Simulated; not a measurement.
# Ce5ZrS6 (Ce on 83 % of the Zr sites, one arrangement): spectral function in the small cell's zone

Aim: the bands of Ce5ZrS6 (Ce on 83 % of the Zr sites, one arrangement) unfolded onto the small cell's zone, to see what the second element does to them. Spin–orbit coupling is left out of the bands unless a step names it.

Main program and level: unnamed code; DFT, PBE+U, plane-wave PAW, default files, scalar-relativistic.

This is a report of a sequence of runs, with most program output left out.

The structure was built from a prototype and need not be the compound's stable phase.

In doubt: warnings of the run leave room for a lower electronic state (step 2), so energies may not be the lowest and differences between runs may mislead; a part-filled 4f shell, where there is one, can sit in one of many states, so energies may not be the lowest and differences between runs may mislead; derivatives with an open 4f shell can jump between states, which bears on forces and vibrations.

### 1. The starting structure

The structure is monoclinic, space group C2/m (No. 12). The conventional cell has a = 6.996 Å, b = 12.117 Å, c = 6.996 Å, α = 90.00°, β = 109.47°, γ = 90.00°. Nearest to Ce lie 6 S at 2.86 Å. Ce has 6 S at 2.86 Å nearest. Zr has 6 S at 2.86 Å nearest. Nearest to S lie 5 Ce at 2.86 Å and 1 Zr at 2.86 Å. Nearest to S lie 5 Ce at 2.86 Å and 1 Zr at 2.86 Å. It derives from ZrS. How the cell was made: substitutional alloy; site: Zr; solute: Ce; fraction 0.8333; sites picked by the rule 'random', which a small cell need not show; lattice typed at the start. Farther neighbours and most contacts between anions are not listed.

### 2. Relaxing the atoms

Atoms near a foreign or missing neighbour move off the ideal sites, so they are relaxed first.

input.yaml

```yaml
crystal:
  lattice:
    - [2.856, -2.856, -5.712]
    - [2.856, 5.712, 2.856]
    - [2.856, -2.856, 5.712]
  atoms:
    - { symbol: Ce, position: [0.6666666667, 0.3333333333, 0.0], spin: 1.0 }
    - { symbol: Ce, position: [0.5, 0.0, 0.5], spin: 1.0 }
    - { symbol: Ce, position: [0.8333333333, 0.6666666667, 0.5], spin: 1.0 }
    - { symbol: Ce, position: [0.0, 0.0, 0.0], spin: 1.0 }
    - { symbol: Ce, position: [0.3333333333, 0.6666666667, 0.0], spin: 1.0 }
    - { symbol: Zr, position: [0.1666666667, 0.3333333333, 0.5] }
    - { symbol: S, position: [0.75, 0.0, 0.25] }
    - { symbol: S, position: [0.5833333333, 0.6666666667, 0.75] }
    - { symbol: S, position: [0.9166666667, 0.3333333333, 0.75] }
    - { symbol: S, position: [0.0833333333, 0.6666666667, 0.25] }
    - { symbol: S, position: [0.4166666667, 0.3333333333, 0.25] }
    - { symbol: S, position: [0.25, 0.0, 0.75] }
magnetization:
  spin_polarized: true
kpoints:
  mp_grid: { grid: [4, 4, 4] }
scf:
  occupations: { method: fermi_dirac, width: 0.02 }
  n_extra_bands: 11
hamiltonian:
  xc: pbe
  pseudopotentials: { kind: paw }
  hubbard: [{ species: Ce, l: f, u_eff: 5 }]
output:
  forces: true
relax:
  f_tol: 0.04
  max_steps: 40
```

The run is started by

```console
$ dft run input.yaml --threads 4 --pin off --max-ram 12288MiB --backend cpu --events-out ev --progress --plain --runs-dir out
```

It took 21 min on 4 threads of Intel Xeon Platinum 8375C at 2.90GHz (Ice Lake), shared host; peak memory 3.1 GiB; 81 min of CPU time.

Step by step:

```tsv
step	energy less that of the first step (eV)	largest force component (eV/Å)
1	0.0000	0.8152
2	-0.3490	0.4932
3	-0.4246	0.0600
4	-0.4282	0.0192
4	-0.4282	0.0192
```

Forces are held to the 4 operations that the run works with; a distortion that breaks them can't arise in this run.

The atoms that moved most (Å):

```tsv
atom	dx	dy	dz	length
S10	0.005	-0.146	0.000	0.146
S7	0.146	-0.005	0.000	0.146
S12	-0.005	0.146	0.000	0.146
S8	-0.146	0.005	0.000	0.146
S11	-0.022	0.022	0.123	0.127
S9	0.022	-0.022	-0.123	0.127
Ce4	-0.042	-0.042	0.000	0.060
Ce5	0.042	0.042	0.000	0.060
```

This step gave:

```
free energy             : -42493.5417 eV
energy at zero smearing : -42493.5368 eV
smearing term TS        : 0.009666 eV
Fermi energy            : 12.80 eV
magnetization           : 5.184 μB
absolute magnetization  : 5.570 μB
symmetry operations     : 4
```

The relaxation ends 36 meV an atom lower, with a largest force component of 0.019 eV/Å.

### 3. Unfolding onto the small cell

The supercell folds the bands of 6 small cells together. Projecting each state on the small cell's wave vectors undoes that and gives the initial-state part of what angle-resolved photoemission maps, without matrix elements.

input.yaml

```yaml
crystal:
  lattice:
    - [2.856, -2.856, -5.712]
    - [2.856, 5.712, 2.856]
    - [2.856, -2.856, 5.712]
  atoms:
    - { symbol: Ce, position: [0.6666666667, 0.3333333333, 0.0], spin: 1.0 }
    - { symbol: Ce, position: [0.5006532196, 0.0013064393, 0.5], spin: 1.0 }
    - { symbol: Ce, position: [0.8326801137, 0.6653602274, 0.5], spin: 1.0 }
    - { symbol: Ce, position: [-0.0049238368, -0.0098476736, 0.0], spin: 1.0 }
    - { symbol: Ce, position: [0.3382571701, 0.6765143402, 0.0], spin: 1.0 }
    - { symbol: Zr, position: [0.1666666667, 0.3333333333, 0.5] }
    - { symbol: S, position: [0.771391364, 0.0164031984, 0.2631827799] }
    - { symbol: S, position: [0.5619419693, 0.6502634683, 0.7368172201] }
    - { symbol: S, position: [0.9313362314, 0.3333333333, 0.7431446336] }
    - { symbol: S, position: [0.088321499, 0.6502634683, 0.2631827799] }
    - { symbol: S, position: [0.401997102, 0.3333333333, 0.2568553664] }
    - { symbol: S, position: [0.2450118344, 0.0164031984, 0.7368172201] }
magnetization:
  spin_polarized: true
kpoints:
  mp_grid: { grid: [4, 4, 4] }
scf:
  occupations: { method: fermi_dirac, width: 0.02 }
  n_extra_bands: 15
hamiltonian:
  xc: pbe
  pseudopotentials: { kind: paw }
  hubbard: [{ species: Ce, l: f, u_eff: 5 }]
output:
  forces: true
  stress: true
  efg: { contact_densities: true }
  dos:
    projected: true
    de: 0.05
    e_range: [-30, 12]
    method: { smearing: { sigma: 0.1, scheme: gaussian } }
  eigenstates:
    kpoints:
      - [0.0, 0.0, 0.0]
      - [-0.05, 0.1, -0.05]
      - [-0.1, 0.2, -0.1]
      - [-0.15, 0.3, -0.15]
      - [-0.2, 0.4, -0.2]
      - [-0.25, 0.5, -0.25]
      # [... 33 more points ...]
      - [-0.375, 0.125, -0.375]
      - [-0.4375, 0.0625, -0.4375]
    e_range: [-9.0, 7.0]
    unfold: { supercell_matrix: [[-2, 0, 1], [1, 0, 1], [0, 2, -1]] }
```

The job ended after 10 min (4 threads; peak memory 3.9 GiB).

Numbers from this step:

| Quantity | Value |
| --- | --- |
| free energy | -42493.5589 eV |
| energy at zero smearing | -42493.5548 eV |
| smearing term TS | 0.008169 eV |
| magnetization | 5.276 μB |
| absolute magnetization | 5.529 μB |
| symmetry operations | 2 |
| pressure | 0.8598 GPa |
| zero of energy | Fermi level |
| share of occupied states in no projected shell | 0.0042 of the occupied states in the window |
| DOS at the Fermi level | 5.377 states/eV/cell |

A(k,E), total, spin up over k along the path and E. Zero: Fermi level.

Ten even steps from '_' (0.01 eV⁻¹) to '@' (3.36 eV⁻¹), each cell a mean:
```
--::==**--::::........--==----------====--======--....::....
++++##++::..__________::========++++++::==--....----::..____
******..______________..::====++++**--++++..____..==++::____
****..________________::__..==******##**::________..::..____
%%++..____________....______..--**%%++..______________::____
....--..__________..::__________......______________________
____..--..______....____________________________________::__
______..--::..::::______________________________________..::
..........--==--..______________......__________________..--
++==--------====----::::::::::--==++--::::::::::::::::::--==
@@%%++--::::::::..........::::==##@@**::....____........::::
--====++**++++**==::::..::::--++++--##==..__........::::==++
__::::..::::--==++**++--::::--==..__::**==......::--====++==
____::....::::::--==++++======::______--++++----++======--::
____..::::::____..::::--------________..----++++--------..__
______....____________::----..__________::::....::::..______
________________________....______________::::::::__________
____________________________________________....____________
____________________________________________________________
____________________________________________________________
____________________________________________________________
____________________________________________________________
```
Columns: k along the path (Å⁻¹) from 0 to 4.94 (not evenly spaced); rows upwards: E (eV) from -8.7 to 1.61.

A(k,E), total, spin dn over k along the path and E. Zero: Fermi level.

Values in eV⁻¹, 12 rows by 16 columns, each cell a mean:
```
1.52 1.94 0.95 0.53 0.35 0.37 1.36 1.31 1.47 1.67 1.19 1.26 0.82 1.06 0.61 0.42
2.16 1.10 0.22 0.11 0.11 0.30 0.54 1.30 1.94 2.02 1.82 0.46 0.14 0.78 0.86 0.11
1.67 0.63 0.13 0.10 0.15 0.65 0.17 0.29 1.22 1.69 0.51 0.09 0.08 0.14 0.41 0.15
0.22 0.52 0.65 0.23 0.56 0.22 0.06 0.08 0.17 0.22 0.12 0.06 0.05 0.06 0.15 0.43
0.23 0.16 0.42 0.83 0.44 0.08 0.05 0.08 0.16 0.22 0.09 0.05 0.04 0.05 0.07 0.57
1.98 1.11 0.88 1.11 0.52 0.17 0.15 0.26 1.16 1.91 0.30 0.08 0.07 0.11 0.19 0.75
0.82 1.03 1.16 1.25 1.76 1.27 0.76 0.99 1.42 0.91 1.63 0.37 0.28 0.79 1.30 1.61
0.23 0.72 0.68 0.69 0.76 1.41 1.38 1.28 0.49 0.21 1.03 1.66 1.59 1.51 1.39 0.69
0.10 0.32 0.46 0.14 0.14 0.32 0.81 0.63 0.12 0.10 0.28 0.81 0.74 0.70 0.28 0.13
0.05 0.06 0.07 0.05 0.05 0.07 0.16 0.12 0.06 0.05 0.07 0.37 0.57 0.13 0.06 0.05
0.02 0.03 0.03 0.02 0.02 0.03 0.04 0.04 0.02 0.02 0.03 0.05 0.07 0.04 0.03 0.02
0.01 0.02 0.02 0.01 0.01 0.02 0.02 0.02 0.01 0.01 0.02 0.02 0.03 0.02 0.02 0.01
```
Columns: k along the path (Å⁻¹) from 0 to 4.94 (not evenly spaced); rows upwards: E (eV) from -8.7 to 1.61.

Peaks of A(k,E) at the labelled points: for each region the eleven nearest the zero at most, each over 6 % of that point's highest, and the highest may be left out; weight and spread sum the levels within three half widths or 0.3 eV, so near peaks share levels. Peaks of the spectral function:

```tsv
point	weight on	E (eV)	A (1/eV)	weight near the peak	rms spread of levels (eV)
Γ	total	-3.28	8.671	6.416	0.147
Γ	total	-0.28	7.809	5.562	0.146
Γ	total	0.7	5.771	5.185	0.296
Γ	total	1.3	3.134	3.761	0.308
X	total	-4.48	2.446	2.392	0.26
X	total	-3.54	4.255	3.826	0.208
X	total	-2.72	2.211	2.859	0.272
X	total	-2.22	2.942	2.795	0.258
X	total	1.36	1.469	1.375	0.238
U	total	-4.34	4.73	4.859	0.261
U	total	-2.94	1.431	0.866	0.071
U	total	-0.66	2.792	1.792	0.092
K	total	-4.64	3.862	4.806	0.305
K	total	-4.28	3.763	4.354	0.262
K	total	-2.96	1.426	0.911	0.141
K	total	-0.7	2.822	1.883	0.132
K	total	1.3	0.788	0.781	0.283
L	total	-6.36	2.907	1.734	0.02
L	total	-5.06	6.053	4.113	0.149
L	total	-2.74	1.139	0.715	0.096
W	total	-5.02	3.367	3.509	0.267
W	total	-4.48	3.06	4.523	0.383
W	total	-4.2	3.019	3.588	0.279
W	total	-2.94	1.507	0.844	0.043
W	total	0.46	4.589	3.709	0.208
```

The DOS has structure finer than the step of the table below, so its rows give means over 2 eV, whole bins alone (the curve runs from -30.0 to 1.43 eV). Peaks (eV: height): total -28.2: 29.9, -18.1: 37.7, -13.6: 17.2, -4.9: 22.0; S 3p -6.1: 4.21, -4.6: 15.5; Ce 5d -4.9: 4.27, -1.4: 2.27, -0.5: 4.32, 0.8: 5.50; Ce 4f -3.0: 13.1; Zr 4d -4.9: 1.50, -0.5: 1.63, 1.3: 3.12.

* holds the states left over by the projection beside any projected weight of its own. DOS against E, zero at the Fermi level; means over each step; 7 of 12 lines; values in states/eV/cell:

```tsv
E (eV)	total	S 3p	Ce 5d	Ce 4f	Zr 4d	Ce 6s	Zr 5p*
-28	3.00	0.0262	0.00702	9.8e-5	3.9e-6	0.00523	0
-26	0	0	0	0	0	0	0
-24	0	0	0	0	0	0	0
-22	0	0	0	0	0	0	0
-20	0.0142	1.5e-4	1.1e-4	0	1.7e-5	7.2e-5	5.0e-6
-18	15.0	0.303	0.133	0.00285	0.0155	0.107	0.00199
-16	0	0	0	0	0	0	0
-14	5.83	0.00991	0.593	0.0156	0.0959	0.320	0.0112
-12	0.169	2.7e-4	0.00529	8.9e-4	0.00138	0.00224	4.3e-4
-10	0	0	0	0	0	0	0
-8	0	0	0	0	0	0	0
-6	5.40	3.54	0.931	0.0407	0.212	0.441	0.0191
-4	13.4	9.35	1.98	1.08	0.499	0.112	0.0656
-2	2.67	0.186	0.746	1.53	0.162	0.00403	0.0357
0	6.35	0.490	3.50	0.458	1.44	0.0731	0.321
```

Simulated valence spectra by photon energy, shown to 13 eV, since a deeper line would dwarf them at some energies; the 100 % can be that line's tail at the edge; this run's widths, added to any smearing of the DOS itself: Gaussian 0.35 eV, Lorentzian 0.2 eV plus 0.03 an eV of depth. Intensity against binding energy, zero at the Fermi level; values in % of the maximum within 13 eV:

```tsv
binding energy (eV)	21.2 eV	60 eV	1486.7 eV	2984.3 eV	5414.7 eV
-1.0	1.33	0.869	2.07	1.95	1.54
-0.5	3.18	1.67	4.18	3.73	2.68
0.0	23.8	9.78	26.9	23.1	14.9
0.5	47.0	18.5	52.5	45.5	29.3
1.0	23.7	9.96	27.3	23.8	15.5
1.5	20.7	9.50	24.9	21.7	14.2
2.0	9.30	8.23	14.7	11.2	7.15
2.5	7.47	31.1	33.3	16.7	7.82
3.0	15.5	96.6	96.9	43.8	17.7
3.5	32.2	38.6	47.8	29.6	16.4
4.0	74.7	53.1	78.7	56.7	34.4
4.5	98.3	60.3	97.4	73.4	45.8
5.0	86.2	50.0	85.3	66.7	43.6
5.5	50.3	29.7	52.3	43.5	31.6
6.0	26.2	15.8	29.2	25.7	20.0
6.5	8.59	5.47	10.6	9.84	7.99
7.0	3.20	2.29	4.92	4.96	4.34
7.5	1.84	1.49	3.64	4.01	3.74
8.0	1.24	1.15	3.21	3.79	3.70
8.5	0.904	0.973	3.10	3.88	3.91
9.0	0.693	0.895	3.20	4.17	4.29
9.5	0.550	0.882	3.47	4.66	4.85
10.0	0.448	0.932	3.94	5.38	5.65
10.5	0.373	1.06	4.70	6.47	6.81
11.0	0.316	1.31	5.94	8.19	8.60
11.5	-	1.82	8.17	11.2	11.7
12.0	-	3.00	13.0	17.5	18.1
12.5	-	6.86	28.2	37.0	37.6
```

Maxima picked by a test of local sharpness, so broad peaks and shoulders can be missing; peaks within 0.45 eV of a curve's cut are left out. Valence peaks, by row:

```tsv
photon energy (eV)	binding energy (eV)	height (% of the maximum within 13 eV)	main shell	its share (%)
21.2	4.65	100	S 3p	59.44
21.2	1.3	22.16	Ce 5d	68.84
21.2	0.45	47.58	Ce 5d	63.17
60	28.2	15.1	Zr 4p	97.87
60	18.1	50.33	Ce 5p	91.84
60	13.5	36.4	S 3s	88.42
60	4.5	60.38	S 3p	71.37
60	2.95	100	Ce 4f	94.43
60	0.45	18.72	Ce 5d	50.79
1487	28.2	152.4	Zr 4p	98.96
1487	18.1	516.4	Ce 5p	97.56
1487	13.5	142.7	S 3s	86.32
1487	4.6	98.38	S 3p	48.64
1487	2.95	100	Ce 4f	89.55
1487	1.35	26.16	Ce 5d	69.11
1487	0.45	53.14	Ce 5d	66.74
2984	28.2	196.4	Zr 4p	98.81
2984	18.1	856.3	Ce 5p	98.27
2984	13.5	182.9	S 3s	86.75
2984	4.65	74.78	Ce 5d	44.7
2984	2.95	44.95	Ce 4f	80.51
2984	1.35	22.96	Ce 5d	77.59
2984	0.45	45.99	Ce 5d	75.98
5415	28.2	176	Zr 4p	98.54
5415	18.1	995.6	Ce 5p	98.59
5415	13.5	181.8	S 3s	87.02
5415	4.7	47.12	Ce 5d	47.77
5415	2.95	18.02	Ce 4f	66.67
5415	1.35	15.05	Ce 5d	79.38
5415	0.45	29.66	Ce 5d	78.97
```

The intensity has structure finer than the step of the table below, so its rows give means over 1 eV, whole bins alone (the curve runs from -30.0 to 1.43 eV). Peaks (eV: height): Zr L-beta2 -4.8: 95.2, -0.5: 99.8; S K-beta -4.6: 99.9; S K-beta, E along x -4.5: 99.2; S K-beta, E along y -4.5: 99.8; S K-beta, E along z -4.6: 101.

Shapes are the site's partial DOS without matrix elements, which overweights lines from ligand s bands. Intensity against emission energy less the core level's binding energy, zero at the Fermi level; means over each step; values in % of the unpolarised maximum:

```tsv
emission energy less the core level's binding energy (eV)	Zr L-beta2	S K-beta	S K-beta, E along x	S K-beta, E along y	S K-beta, E along z	S L2,3
-29	0.310	0.167	0.170	0.170	0.163	0.0892
-28	0.342	0.252	0.256	0.256	0.243	0.152
-27	0.379	0.139	0.140	0.140	0.136	0.0859
-26	0.424	0.105	0.106	0.106	0.104	0.0844
-25	0.479	0.106	0.106	0.106	0.105	0.0984
-24	0.551	0.117	0.117	0.117	0.117	0.121
-23	0.646	0.138	0.138	0.138	0.138	0.157
-22	0.785	0.175	0.175	0.175	0.175	0.217
-21	1.01	0.249	0.249	0.249	0.250	0.340
-20	1.48	0.462	0.462	0.461	0.463	0.747
-19	2.46	1.44	1.44	1.43	1.44	4.36
-18	3.02	2.52	2.51	2.51	2.54	5.13
-17	2.72	1.01	1.01	1.01	1.01	1.44
-16	3.27	0.473	0.472	0.472	0.474	1.80
-15	5.76	0.403	0.402	0.402	0.403	5.50
-14	11.7	0.472	0.472	0.472	0.473	52.2
-13	12.1	0.538	0.539	0.538	0.537	55.0
-12	6.70	0.602	0.603	0.602	0.601	5.38
-11	4.85	0.781	0.782	0.781	0.780	1.64
-10	5.03	1.10	1.10	1.10	1.10	0.809
-9	6.52	1.70	1.70	1.70	1.69	0.488
-8	10.2	3.06	3.07	3.06	3.05	0.334
-7	19.8	7.90	7.97	7.91	7.82	0.273
-6	47.7	33.1	33.5	33.1	32.8	0.719
-5	87.9	83.0	82.8	82.6	83.6	1.26
-4	72.7	79.7	79.2	80.7	79.1	1.00
-3	42.7	21.6	21.8	21.3	21.9	0.161
-2	50.4	6.29	6.39	6.09	6.38	0.101
-1	85.8	4.84	4.84	4.76	4.89	0.184
0	78.4	3.44	3.42	3.39	3.38	0.197
```

Recipe: projected DOS times atomic cross section and asymmetry factor (linear light, 0° from the polarisation), occupied states only, Fermi edge at 20 K, a Lorentzian width of 0.2 eV growing by 0.03 eV per eV of binding energy, and a resolution of 0.35 eV. Curves are cut 10 eV under the photon energy, above any shell that the free atom's threshold puts out of reach, or at the lower edge of the window: 11.2 eV at 21.2 eV, 30 eV at 60 eV, 30 eV at 1486.7 eV, 30 eV at 2984.3 eV and 30 eV at 5414.7 eV. A star in tables and legends marks shells that hold the states left over by the projection (0.4 % of the filled ones), a stand-in for orbitals that the files don't project on. Matrix elements of the solid and inelastic losses aren't modelled, nor non-dipole terms, which matter above 3 keV.

How the area divides among the shells (%):

```tsv
shell	21.2 eV	60 eV	1486.7 eV	2984.3 eV	5414.7 eV
Ce 5p	0.0	20.8	52.1	63.6	70.8
Ce 5d	37.0	9.4	8.0	5.8	3.7
Ce 4f	1.7	23.5	5.1	1.5	0.5
Zr 4p	0.0	6.1	14.3	13.5	11.5
Zr 4d	13.7	1.8	1.6	0.7	0.3
S 3s	0.0	13.6	12.0	11.3	10.7
S 3p	47.3	24.4	6.2	2.7	1.3
```

The largest force component on a free atom is 0.040 eV/Å, a little over the usual target of 0.03 eV/Å. At the Fermi level the DOS is 5.38 states/eV a cell, and on the broadened curves Ce 5d holds 52 % of the total there.

(Continued in part 2 of 2.)

[Logs are printed without paths, hosts, clocks, repeated set-up lines and the standing remarks that a program may print on its own settings, such as how far it seeks lower states.]

[Hosts, paths, dates, database ids (printed as entryN), source tags and the programs' standing remarks are cut or masked in the printed files.]

[Maps of the electrostatic potential energy from the program leave out the sawtooth potential of an applied field or a dipole correction, so their vacuum need not be flat; work functions include it.]
